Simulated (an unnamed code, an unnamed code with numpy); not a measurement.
## Si (2H polytype, cell built by hand): Seebeck coefficient, 300 K against p-type doping, fitted and tested on a withheld row

This is not the structure that Si takes at ambient pressure and room temperature (diamond type); it is a model or a phase of other conditions.

System: Si (2H polytype, cell built by hand), 4 Si in the cell, space group P6_3/mmc. Cell as run: a = 3.832, b = 3.832, c = 6.341 Å, angles 90.0, 90.0, 120.0°, 4 atoms. From the study “Band extrema and thermoelectric coefficients of Si (2H polytype, cell built by hand)”.

Method: DFT r2SCAN, scalar-relativistic, plane waves, PAW; PAW set soft_1 (unnamed code). Settings shared by all rows: cutoff 500 eV. Semilocal functionals usually give gaps that are too small, and light masses that are too light along with them. The cell was built by hand with ideal stacking and relaxed free-standing, without a substrate.

Boltzmann transport in rigid bands with a constant relaxation time, without phonon drag. Mean of the diagonal.

Results; the value marked ? is withheld:

| p-type doping (cm⁻³) | Seebeck coefficient, 300 K (μV/K) |
| --- | --- |
| 1.000e17 | 630.4 |
| 1.000e18 | 432.5 |
| 3.000e18 | ? |
| 1.000e19 | 239.6 |
| 3.000e19 | 156.1 |
| 1.000e20 | 83.9 |
| 3.000e20 | 44.0 |
| 1.000e21 | 27.3 |

Q: Fit the rows given and predict the Seebeck coefficient, 300 K at p-type doping = 3.000e18 cm⁻³.

**Law.** For a non-degenerate semiconductor the Seebeck coefficient moves by (k/e) ln 10 = 198 μV/K for each decade of carriers, a straight line in log10 n. Only rows with |S| over 200 μV/K (a picked bound, near the onset of degeneracy) and past any maximum of |S| are used. In symbols, S = c0 + c1 log10 n, with Seebeck coefficient, 300 K in μV/K.

**Fit.** Least squares on 3 rows: the means are 18 for log10 n and 434.167 for the value; the sums about the means are Sxx = 2 and Sxy = -390.8. So c1 = Sxy/Sxx = -195.4 and c0 = 434.167 − c1 × 18 = 3951.37.

| p-type doping (cm⁻³) | log10 n | computed | fit | computed − fit |
| --- | --- | --- | --- | --- |
| 1.000e17 | 17 | 630.4 | 629.57 | 0.83 |
| 1.000e18 | 18 | 432.5 | 434.17 | -1.67 |
| 1.000e19 | 19 | 239.6 | 238.77 | 0.83 |

The slope is -195 μV/K a decade, 98 % of the non-degenerate 198.

**Prediction.** At p-type doping = 3.000e18 cm⁻³, log10 n = 18.477, so the law predicts 340.96 μV/K. The computed value is 339.1 μV/K, 1.86 below the prediction (0.5 % of it). The row lies between fitted rows, so this is an interpolation.

Wall times in the study that this comes from, which may hold more runs than are used here (unnamed code, r2SCAN, Si, 4 atoms, cutoff 500 eV), all on 4 threads of Intel Xeon at 2.50GHz (Skylake/Cascade Lake), shared host:

| run | k-mesh | dense mesh | runs | wall time |
| --- | --- | --- | --- | --- |
| SCF | 6×6×4 | – | 1 | 2.5 s |
| cell relaxation | 9×9×6 | – | 2 | 8.7 to 22 s each |
| SCF, dense-mesh levels and bands, from a saved state | 9×9×6 | 18×18×8 | 1 | 12 s |
| SCF and states at listed k-points, from a saved state | 9×9×6 | – | 1 | 12 s |

Each time is that of one step. Some steps read the files of earlier runs, which need not all be listed here.

[Hosts, paths, dates, database ids (printed as entryN), source tags and the programs' standing remarks are cut or masked in the printed files.]
